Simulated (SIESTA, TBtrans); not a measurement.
# 1 layer of Ta in Au(100), on the host's in-plane sites: electron transport, first of a series, part 3 of 3

Aim: the trend of the conductance over a series that starts from 1 layer of Ta in Au(100), on the host's in-plane sites. The current runs along the third cell vector; the first and last atoms are layers of the leads.

SIESTA 5.4.2 and TBtrans 5.4.2; PBE, numerical atomic orbitals (SZP), PseudoDojo norm-conserving files converted to PSML; Green functions with half-infinite leads (the session's first sound run).

So far, conductance (G₀): step 4 (T(E) at 0 V, 14 atoms, case layers 1) 0.485; step 6 (2 layers of Ta in Au(100), on the host's in-plane sites, case …) 0.429; step 8 (16 atoms, case layers 3) 0.432.

## Step 9: Self-consistent junction, 0 V, 16 atoms, case layers 4

This step: PBE, numerical atomic orbitals (SZP), PseudoDojo norm-conserving files converted to PSML; periodic run of the junction (SIESTA 5.4.2).

System of this step: 4 layers of Ta in Au(100), on the host's in-plane sites. The cell holds 16 atoms: 12 Au and 4 Ta. Its edges and angles: a = 2.949 Å, b = 2.949 Å, c = 33.438 Å, α = 90.0°, β = 90.0°, γ = 90.0°. Regions: left electrode layer, 4 atoms (4 Au); scattering region, 8 atoms (4 Au and 4 Ta); right electrode layer, 4 atoms (4 Au). The structure's axis is c.

Changed here: layers 4.

Input file DEV.fdf:

```
SystemLabel DEV
NumberOfAtoms 16
NumberOfSpecies 2
%block ChemicalSpeciesLabel
  1 79 Au
  2 73 Ta
%endblock ChemicalSpeciesLabel
LatticeConstant 1.0 Ang
%block LatticeVectors
  2.948635 0.000000 0.000000
  0.000000 2.948635 0.000000
  0.000000 0.000000 33.437868
%endblock LatticeVectors
AtomicCoordinatesFormat Ang
%block AtomicCoordinatesAndAtomicSpecies
  0.000000 0.000000 1.042500 1
  1.474318 1.474318 3.127500 1
  0.000000 0.000000 5.212500 1
  1.474318 1.474318 7.297500 1
  0.000000 0.000000 9.382500 1
  1.474318 1.474318 11.467500 1
  0.000000 0.000000 13.562234 2
  1.474318 1.474318 15.666701 2
  0.000000 0.000000 17.771168 2
  1.474318 1.474318 19.875635 2
  0.000000 0.000000 21.970368 1
  1.474318 1.474318 24.055368 1
  0.000000 0.000000 26.140368 1
  1.474318 1.474318 28.225368 1
  0.000000 0.000000 30.310368 1
  1.474318 1.474318 32.395368 1
%endblock AtomicCoordinatesAndAtomicSpecies
XC.Functional GGA
XC.Authors PBE
PAO.BasisSize SZP
PAO.EnergyShift 0.01 Ry
PAO.SplitNorm 0.15
Mesh.Cutoff 300 Ry
ElectronicTemperature 300 K
Spin non-polarized
MaxSCFIterations 200
SCF.MustConverge true
SCF.DM.Tolerance 0.0001
SCF.H.Tolerance 0.001 eV
SCF.Mixer.Method Pulay
SCF.Mixer.Weight 0.05
SCF.Mixer.History 10
WriteMullikenPop 1
%block kgrid.MonkhorstPack
  10 0 0 0.0
  0 10 0 0.0
  0 0 2 0.0
%endblock kgrid.MonkhorstPack
%block TS.Elecs
  Left
  Right
%endblock TS.Elecs
%block TS.Elec.Left
  HS ELEC.TSHS
  DM-init bulk
  chemical-potential Left
  semi-inf-direction -A3
  electrode-position 1
  bulk true
  Eta 0.0001 eV
  Out-of-core true
  tbt.Out-of-core false
%endblock TS.Elec.Left
%block TS.Elec.Right
  HS ELEC.TSHS
  DM-init bulk
  chemical-potential Right
  semi-inf-direction +A3
  electrode-position end -1
  bulk true
  Eta 0.0001 eV
  Out-of-core true
  tbt.Out-of-core false
%endblock TS.Elec.Right
%block TS.ChemPots
  Left
  Right
%endblock TS.ChemPots
%block TS.ChemPot.Left
  mu V/2
  contour.eq
    begin
      C-Left
      T-Left
    end
%endblock TS.ChemPot.Left
%block TS.Contour.C-Left
  part circle
  from -130.0 eV + V/2 to -10 kT + V/2
  points 40
  method g-legendre
%endblock TS.Contour.C-Left
%block TS.Contour.T-Left
  part tail
  from prev to inf
  points 10
  method g-fermi
%endblock TS.Contour.T-Left
%block TS.ChemPot.Right
  mu -V/2
  contour.eq
    begin
      C-Right
      T-Right
    end
%endblock TS.ChemPot.Right
%block TS.Contour.C-Right
  part circle
  from -130.0 eV - V/2 to -10 kT - V/2
  points 40
  method g-legendre
%endblock TS.Contour.C-Right
%block TS.Contour.T-Right
  part tail
  from prev to inf
  points 10
  method g-fermi
%endblock TS.Contour.T-Right
TS.Elecs.Neglect.Principal true
TS.Contours.Eq.Pole 2.5 eV
%block TS.Contours.nEq
  neq
%endblock TS.Contours.nEq
%block TS.Contour.nEq.neq
  part line
  from -|V|/2 - 5 kT to |V|/2 + 5 kT
  delta 0.02 eV
  method mid-rule
%endblock TS.Contour.nEq.neq
Diag.ParallelOverK true
SaveElectrostaticPotential true
DM.UseSaveDM true
SolutionMethod diagon
TS.HS.Save true
```

Started as:

```console
$ OMP_NUM_THREADS=1 mpirun -n 4 siesta DEV.fdf > s3.scf0.out
```

The program printed:

```text
[...]
initatomlists: Number of atoms, orbitals, and projectors:     16   208   428
siesta: k-grid: Number of k-points = 116
Attempting to read DM from file... Failed...
InitMesh: MESH = 32 x 32 x 360 = 368640
[...]
iscf     Eharris(eV)        E_KS(eV)     FreeEng(eV)     dDmax    Ef(eV) dHmax(eV)
[...]
scf:   25   -55454.026046   -55454.026072   -55454.048688  0.000118 -1.804813  0.005947
   scf:   26   -55454.026071   -55454.026072   -55454.048689  0.000021 -1.805041  0.002326
   scf:   27   -55454.026055   -55454.026065   -55454.048688  0.000071 -1.805409  0.012538
   scf:   28   -55454.026050   -55454.026059   -55454.048690  0.000024 -1.805531  0.000926
[...]
SCF Convergence by DM+H criterion
max |DM_out - DM_in|         :     0.0000239731
max |H_out - H_in|      (eV) :     0.0009259660
SCF cycle converged after 28 iterations
siesta:         Total =  -55454.026059
siesta:         Fermi =      -1.805531
Job completed
```

The job ended after 42 s (4 MPI ranks of Arm Neoverse V2, shared host; peak memory 0.83 GiB).

Counted from each run's Fermi level, the end layer's on-site energies lie 0.010 eV from those of the bulk electrode, a small step on average. The largest force on an atom between the electrode layers is 1.0 eV/Å, so this geometry lies well off its minimum at this level.

## Step 10: T(E) at 0 V, 16 atoms, case layers 4

This step: PBE, numerical atomic orbitals (SZP), PseudoDojo norm-conserving files converted to PSML; Hamiltonian of the periodic cell between leads' self-energies (TBtrans 5.4.2).

Input file TBT.fdf:

```
TS.Voltage 0 eV
TBT.HS DEV.TSHS
%block TBT.k
  18 0 0 0.0
  0 18 0 0.0
  0 0 1 0.0
%endblock TBT.k
%block TBT.Contour.line
  from -1.02 eV to 1.02 eV
  delta 0.04 eV
  method mid-rule
%endblock TBT.Contour.line
TBT.T.Bulk true
TBT.DOS.Gf true
TBT.T.Eig 0
TBT.Elecs.Eta 0.0001 eV
%include DEV.fdf
```

Started as:

```console
$ OMP_NUM_THREADS=1 mpirun -n 4 tbtrans TBT.fdf > s3.tbt0.out
```

The program printed:

```text
[set-up: chosen lines alone; mixer, timer, moment and ruler lines and repeats of a warning are left out throughout]
                           *  WELCOME TO TBtrans  *
reinit: Reading from file TBT.fdf
reinit: System Label: DEV
tbt: Number of transport k-points = 164
tbt: Electronic temperature (reference)             =  300.0000 K
tbt: No applied bias
tbt:           >> Electrodes <<
tbt: >> Left
tbt:   Chemical shift                               =    0.000000 eV
tbt:   Electronic temperature                       =  300.000000 K
[...]
tbt:   Electronic temperature                       =  300.000000 K
tbt:   Electrode self-energy imaginary Eta          =  0.1000E-03 eV
ts:              >> TBtrans contour <<
 Left principal cell is perfect!
 Right principal cell is perfect!
Region (8): [A]-device
  [ 5 -- 12 ]
  [ 1 -- 4 ]
  [ 5 -- 7 ]
  [ 13 -- 16 ]
  [ 10 -- 12 ]
Region (3): [TRI] device region
tbt: [memory] sum of electrode and sparse: 3.104 MB
tbt: Estimated file size of DEV.TBT.nc: 6.741 MB
[...]
Currents (ensure entire Fermi function window):
Left -> Right, V [V] / I [A]:  0.00000     V /  0.00000     A
Left -> Right, V [V] / P [W]:  0.00000     V /  0.00000     W
```

The job ended after 34 s (4 MPI ranks; peak memory 0.22 GiB).

One spin. Table of transmission by energy, zero at the Fermi level:

```csv
energy (eV),transmission
-1.000,0.315
-0.920,0.305
-0.880,0.317
-0.800,0.285
-0.720,0.323
-0.640,0.353
-0.600,0.365
-0.520,0.385
-0.440,0.373
-0.360,0.322
-0.320,0.282
-0.240,0.324
-0.200,0.326
-0.160,0.323
-0.120,0.301
-0.040,0.268
0.000,0.312
0.040,0.330
0.120,0.290
0.160,0.266
0.240,0.295
0.320,0.314
0.360,0.351
0.440,0.392
0.520,0.359
0.600,0.352
0.640,0.336
0.680,0.353
0.720,0.346
0.800,0.294
0.880,0.294
0.920,0.272
1.000,0.235
```

The conductance is 0.303 G0, 0.62 times that of the case layers 1. Per area that is a resistance of 0.00370 Ω µm², or 2.51 fΩ m² once the contact resistance of the lead's 0.9366 channels (thermal mean) is taken off.

## Step 11: Self-consistent junction, 0 V, 18 atoms, case layers 5

This step: PBE, numerical atomic orbitals (SZP), PseudoDojo norm-conserving files converted to PSML; periodic run of the junction (SIESTA 5.4.2).

System of this step: 5 layers of Ta in Au(100), on the host's in-plane sites. The cell holds 18 atoms: 13 Au and 5 Ta. Its edges and angles: a = 2.949 Å, b = 2.949 Å, c = 37.627 Å, α = 90.0°, β = 90.0°, γ = 90.0°. Regions: left electrode layer, 4 atoms (4 Au); scattering region, 10 atoms (5 Au and 5 Ta); right electrode layer, 4 atoms (4 Au). The structure's axis is c.

Changed here: layers 5.

Edit DEV.fdf of step 9 so:

```diff
@@ -1,3 +1,3 @@
 SystemLabel DEV
-NumberOfAtoms 16
+NumberOfAtoms 18
 NumberOfSpecies 2
@@ -11,3 +11,3 @@
   0.000000 2.948635 0.000000
-  0.000000 0.000000 33.437868
+  0.000000 0.000000 37.627336
 %endblock LatticeVectors
@@ -25,8 +25,10 @@
   1.474318 1.474318 19.875635 2
-  0.000000 0.000000 21.970368 1
-  1.474318 1.474318 24.055368 1
-  0.000000 0.000000 26.140368 1
-  1.474318 1.474318 28.225368 1
-  0.000000 0.000000 30.310368 1
-  1.474318 1.474318 32.395368 1
+  0.000000 0.000000 21.980102 2
+  1.474318 1.474318 24.074836 1
+  0.000000 0.000000 26.159836 1
+  1.474318 1.474318 28.244836 1
+  0.000000 0.000000 30.329836 1
+  1.474318 1.474318 32.414836 1
+  0.000000 0.000000 34.499836 1
+  1.474318 1.474318 36.584836 1
 %endblock AtomicCoordinatesAndAtomicSpecies
```

Started as:

```console
$ OMP_NUM_THREADS=1 mpirun -n 4 siesta DEV.fdf > s4.scf0.out
```

The program printed:

```text
[...]
initatomlists: Number of atoms, orbitals, and projectors:     18   234   485
siesta: k-grid: Number of k-points = 116
Attempting to read DM from file... Failed...
InitMesh: MESH = 32 x 32 x 400 = 409600
[...]
iscf     Eharris(eV)        E_KS(eV)     FreeEng(eV)     dDmax    Ef(eV) dHmax(eV)
[...]
scf:   29   -61255.378726   -61255.378725   -61255.402575  0.000033 -1.849591  0.002711
   scf:   30   -61255.378724   -61255.378724   -61255.402576  0.000011 -1.849646  0.001170
   scf:   31   -61255.378725   -61255.378724   -61255.402576  0.000020 -1.849799  0.001076
   scf:   32   -61255.378723   -61255.378724   -61255.402576  0.000017 -1.849842  0.000685
[...]
SCF Convergence by DM+H criterion
max |DM_out - DM_in|         :     0.0000168809
max |H_out - H_in|      (eV) :     0.0006846897
SCF cycle converged after 32 iterations
siesta:         Total =  -61255.378724
siesta:         Fermi =      -1.849842
Job completed
```

It took 62 s on 4 MPI ranks; peak memory 0.86 GiB.

Counted from each run's Fermi level, the end layer's on-site energies lie 0.0066 eV from those of the bulk electrode, a small step on average. The largest force on an atom between the electrode layers is 1.1 eV/Å, so this geometry lies well off its minimum at this level.

## Step 12: Transmission at zero bias, 18 atoms, case layers 5

This step: PBE, numerical atomic orbitals (SZP), PseudoDojo norm-conserving files converted to PSML; Hamiltonian of the periodic cell between leads' self-energies (TBtrans 5.4.2).

TBT.fdf is that of step 10.

Started as:

```console
$ OMP_NUM_THREADS=1 mpirun -n 4 tbtrans TBT.fdf > s4.tbt0.out
```

The program printed:

```text
[set-up: chosen lines alone; mixer, timer, moment and ruler lines and repeats of a warning are left out throughout]
                           *  WELCOME TO TBtrans  *
reinit: Reading from file TBT.fdf
reinit: System Label: DEV
tbt: Number of transport k-points = 164
tbt: Electronic temperature (reference)             =  300.0000 K
tbt: No applied bias
tbt:           >> Electrodes <<
tbt: >> Left
tbt:   Chemical shift                               =    0.000000 eV
tbt:   Electronic temperature                       =  300.000000 K
[...]
tbt:   Electronic temperature                       =  300.000000 K
tbt:   Electrode self-energy imaginary Eta          =  0.1000E-03 eV
ts:              >> TBtrans contour <<
 Left principal cell is perfect!
 Right principal cell is perfect!
Region (10): [A]-device
  [ 5 -- 14 ]
  [ 1 -- 4 ]
  [ 5 -- 7 ]
  [ 15 -- 18 ]
  [ 13 -- 14 ]
Region (4): [TRI] device region
tbt: [memory] sum of electrode and sparse: 3.481 MB
tbt: Estimated file size of DEV.TBT.nc: 7.570 MB
[...]
Currents (ensure entire Fermi function window):
Left -> Right, V [V] / I [A]:  0.00000     V /  0.00000     A
Left -> Right, V [V] / P [W]:  0.00000     V /  0.00000     W
```

Run time: 35 s. Hardware: 4 MPI ranks; peak memory 0.21 GiB.

One spin. Transmission against energy, zero at the Fermi level:

```csv
energy (eV),transmission
-1.000,0.227
-0.960,0.242
-0.880,0.278
-0.840,0.241
-0.800,0.253
-0.720,0.280
-0.680,0.252
-0.640,0.266
-0.560,0.292
-0.520,0.339
-0.440,0.459
-0.400,0.463
-0.360,0.427
-0.280,0.439
-0.240,0.383
-0.200,0.374
-0.120,0.341
-0.080,0.327
-0.040,0.311
0.000,0.331
0.040,0.308
0.080,0.291
0.120,0.271
0.200,0.291
0.240,0.297
0.280,0.336
0.360,0.360
0.400,0.355
0.440,0.320
0.520,0.379
0.560,0.387
0.640,0.340
0.680,0.368
0.720,0.343
0.800,0.340
0.840,0.320
0.880,0.311
0.960,0.251
1.000,0.222
```

The conductance is 0.317 G0, 0.65 times that of the case layers 1. Per area that is a resistance of 0.00354 Ω µm², or 2.34 fΩ m² once the contact resistance of the lead's 0.9366 channels (thermal mean) is taken off.

## Step 13: Self-consistent junction, 0 V, 18 atoms, case layers 6

This step: PBE, numerical atomic orbitals (SZP), PseudoDojo norm-conserving files converted to PSML; periodic run of the junction (SIESTA 5.4.2).

System of this step: 6 layers of Ta in Au(100), on the host's in-plane sites. The cell holds 18 atoms: 12 Au and 6 Ta. Its edges and angles: a = 2.949 Å, b = 2.949 Å, c = 37.647 Å, α = 90.0°, β = 90.0°, γ = 90.0°. Regions: left electrode layer, 4 atoms (4 Au); scattering region, 10 atoms (4 Au and 6 Ta); right electrode layer, 4 atoms (4 Au). The structure's axis is c.

Changed here: layers 6.

Edit DEV.fdf of step 11 so:

```diff
@@ -11,3 +11,3 @@
   0.000000 2.948635 0.000000
-  0.000000 0.000000 37.627336
+  0.000000 0.000000 37.646803
 %endblock LatticeVectors
@@ -26,9 +26,9 @@
   0.000000 0.000000 21.980102 2
-  1.474318 1.474318 24.074836 1
-  0.000000 0.000000 26.159836 1
-  1.474318 1.474318 28.244836 1
-  0.000000 0.000000 30.329836 1
-  1.474318 1.474318 32.414836 1
-  0.000000 0.000000 34.499836 1
-  1.474318 1.474318 36.584836 1
+  1.474318 1.474318 24.084569 2
+  0.000000 0.000000 26.179303 1
+  1.474318 1.474318 28.264303 1
+  0.000000 0.000000 30.349303 1
+  1.474318 1.474318 32.434303 1
+  0.000000 0.000000 34.519303 1
+  1.474318 1.474318 36.604303 1
 %endblock AtomicCoordinatesAndAtomicSpecies
```

Started as:

```console
$ OMP_NUM_THREADS=1 mpirun -n 4 siesta DEV.fdf > s5.scf0.out
```

The program printed:

```text
[...]
initatomlists: Number of atoms, orbitals, and projectors:     18   234   492
siesta: k-grid: Number of k-points = 116
Attempting to read DM from file... Failed...
InitMesh: MESH = 32 x 32 x 400 = 409600
[...]
iscf     Eharris(eV)        E_KS(eV)     FreeEng(eV)     dDmax    Ef(eV) dHmax(eV)
[...]
scf:   29   -58994.703066   -58994.703065   -58994.732718  0.000024 -1.961104  0.003717
   scf:   30   -58994.703076   -58994.703071   -58994.732719  0.000051 -1.961317  0.002094
   scf:   31   -58994.703073   -58994.703072   -58994.732719  0.000017 -1.961463  0.001347
   scf:   32   -58994.703074   -58994.703073   -58994.732720  0.000016 -1.961657  0.000763
[...]
SCF Convergence by DM+H criterion
max |DM_out - DM_in|         :     0.0000159704
max |H_out - H_in|      (eV) :     0.0007633182
SCF cycle converged after 32 iterations
siesta:         Total =  -58994.703073
siesta:         Fermi =      -1.961657
Job completed
```

The job ended after 63 s (4 MPI ranks; peak memory 0.87 GiB).

Counted from each run's Fermi level, the end layer's on-site energies lie 0.021 eV from those of the bulk electrode, a small step on average. The largest force on an atom between the electrode layers is 1.0 eV/Å, so this geometry lies well off its minimum at this level.

## Step 14: Transmission at zero bias, 18 atoms, case layers 6

This step: PBE, numerical atomic orbitals (SZP), PseudoDojo norm-conserving files converted to PSML; Hamiltonian of the periodic cell between leads' self-energies (TBtrans 5.4.2).

TBT.fdf is that of step 12.

Started as:

```console
$ OMP_NUM_THREADS=1 mpirun -n 4 tbtrans TBT.fdf > s5.tbt0.out
```

The program printed:

```text
[set-up: chosen lines alone; mixer, timer, moment and ruler lines and repeats of a warning are left out throughout]
                           *  WELCOME TO TBtrans  *
reinit: Reading from file TBT.fdf
reinit: System Label: DEV
tbt: Number of transport k-points = 164
tbt: Electronic temperature (reference)             =  300.0000 K
tbt: No applied bias
tbt:           >> Electrodes <<
tbt: >> Left
tbt:   Chemical shift                               =    0.000000 eV
tbt:   Electronic temperature                       =  300.000000 K
[...]
tbt:   Electronic temperature                       =  300.000000 K
tbt:   Electrode self-energy imaginary Eta          =  0.1000E-03 eV
ts:              >> TBtrans contour <<
 Left principal cell is perfect!
 Right principal cell is perfect!
Region (10): [A]-device
  [ 5 -- 14 ]
  [ 1 -- 4 ]
  [ 5 -- 7 ]
  [ 15 -- 18 ]
  [ 12 -- 14 ]
Region (4): [TRI] device region
tbt: [memory] sum of electrode and sparse: 3.612 MB
tbt: Estimated file size of DEV.TBT.nc: 7.570 MB
[...]
Currents (ensure entire Fermi function window):
Left -> Right, V [V] / I [A]:  0.00000     V /  0.00000     A
Left -> Right, V [V] / P [W]:  0.00000     V /  0.00000     W
```

Elapsed: 35 s, on 4 MPI ranks; peak memory 0.22 GiB.

One spin. Transmission against energy, zero at the Fermi level:

```csv
energy (eV),transmission
-1.000,0.248
-0.920,0.251
-0.880,0.282
-0.800,0.290
-0.720,0.314
-0.640,0.297
-0.600,0.309
-0.520,0.308
-0.440,0.336
-0.360,0.319
-0.320,0.366
-0.280,0.369
-0.240,0.331
-0.160,0.342
-0.120,0.336
-0.080,0.377
-0.040,0.348
0.000,0.353
0.040,0.345
0.080,0.363
0.120,0.315
0.160,0.323
0.240,0.297
0.320,0.343
0.360,0.365
0.440,0.363
0.480,0.365
0.520,0.318
0.600,0.371
0.640,0.370
0.720,0.297
0.800,0.269
0.880,0.275
0.920,0.265
1.000,0.260
```

The conductance is 0.351 G0, 28 % under that of the case layers 1. Per area that is a resistance of 0.00319 Ω µm², or 2.00 fΩ m² once the contact resistance of the lead's 0.9366 channels (thermal mean) is taken off.

## Step 15: Comparing the runs

The series side by side:

```csv
case,conductance (G₀)
layers 1,0.4849
layers 2,0.4285
layers 3,0.4325
layers 4,0.3029
layers 5,0.3170
layers 6,0.3514
```

The runs together. Transmission against energy, zero at the Fermi level:

```csv
energy (eV),layers 1,layers 2,layers 3,layers 4,layers 5,layers 6
-1.000,0.516,0.385,0.387,0.315,0.227,0.248
-0.920,0.518,0.349,0.328,0.305,0.220,0.251
-0.840,0.576,0.370,0.319,0.292,0.241,0.289
-0.760,0.550,0.377,0.298,0.291,0.296,0.287
-0.680,0.548,0.359,0.291,0.356,0.252,0.310
-0.600,0.560,0.357,0.261,0.365,0.291,0.309
-0.560,0.563,0.368,0.285,0.366,0.292,0.266
-0.520,0.562,0.376,0.275,0.385,0.339,0.308
-0.440,0.533,0.378,0.288,0.373,0.459,0.336
-0.360,0.528,0.398,0.327,0.322,0.427,0.319
-0.280,0.482,0.397,0.383,0.312,0.439,0.369
-0.200,0.498,0.419,0.439,0.326,0.374,0.317
-0.120,0.521,0.424,0.463,0.301,0.341,0.336
-0.040,0.493,0.435,0.453,0.268,0.311,0.348
0.000,0.478,0.436,0.440,0.312,0.331,0.353
0.040,0.474,0.426,0.410,0.330,0.308,0.345
0.120,0.488,0.399,0.374,0.290,0.271,0.315
0.200,0.497,0.418,0.365,0.272,0.291,0.318
0.240,0.504,0.422,0.378,0.295,0.297,0.297
0.280,0.485,0.403,0.408,0.323,0.336,0.320
0.360,0.498,0.422,0.341,0.351,0.360,0.365
0.440,0.480,0.430,0.342,0.392,0.320,0.363
0.520,0.493,0.409,0.385,0.359,0.379,0.318
0.600,0.497,0.416,0.436,0.352,0.348,0.371
0.680,0.500,0.451,0.426,0.353,0.368,0.306
0.760,0.495,0.451,0.390,0.348,0.336,0.278
0.840,0.487,0.463,0.424,0.283,0.320,0.267
0.920,0.489,0.547,0.499,0.272,0.282,0.265
1.000,0.500,0.540,0.461,0.235,0.222,0.260
```

## Step 16: The series

This step: conductance over a series of junctions (SIESTA post-processed).

The members are gathered to read the trend.

Table of conductance by layers:

```csv
layers,"conductance (G0 = 2e²/h, a cell)"
1.00,0.485
2.00,0.429
3.00,0.432
4.00,0.303
5.00,0.317
6.00,0.351
```

## Step 17: Outcome

* conductance, layers 1: 0.485 G₀
* conductance, layers 6: 0.351 G₀

The conductance goes from 0.485 to 0.351 G0 as the number of layers goes from 1 to 6, not monotonically: its largest value, 0.485 G0, lies at 1 and its least, 0.303 G0, at 4. In the case layers 1 the junction passes 52 % of what the lead's channels allow. The geometry stands as built, unrelaxed. In the case layers 4 T(E) doesn't run one way near the Fermi level; it lies from 0.27 to 0.33 within 0.08 eV. The transverse mesh and the energy step were not refined, so the conductance is not shown to be converged. The film keeps the host's in-plane lattice and layer stacking, a strained phase that need not be stable. On a (100) face fcc and bcc stackings are joined by the ratio c/a, 1 for bcc and 1.41 for fcc; the thickest film has 1.43. Spin-orbit coupling is left out. Of the session's 22 records, 8 are not shown: repeated electrode runs and relaxations, cycles of the same form as earlier ones, some side tests of settings, or summaries that rest on unsound runs.

[Logs are printed without paths, hosts, clocks, repeated set-up lines and the standing remarks that a program may print on its own settings, such as how far it seeks lower states.]

[Hosts, paths, dates, database ids (printed as entryN), source tags and the programs' standing remarks are cut or masked in the printed files.]

[The hand estimate by Mott's formula is printed only where it lies within 25 % of the full integral.]
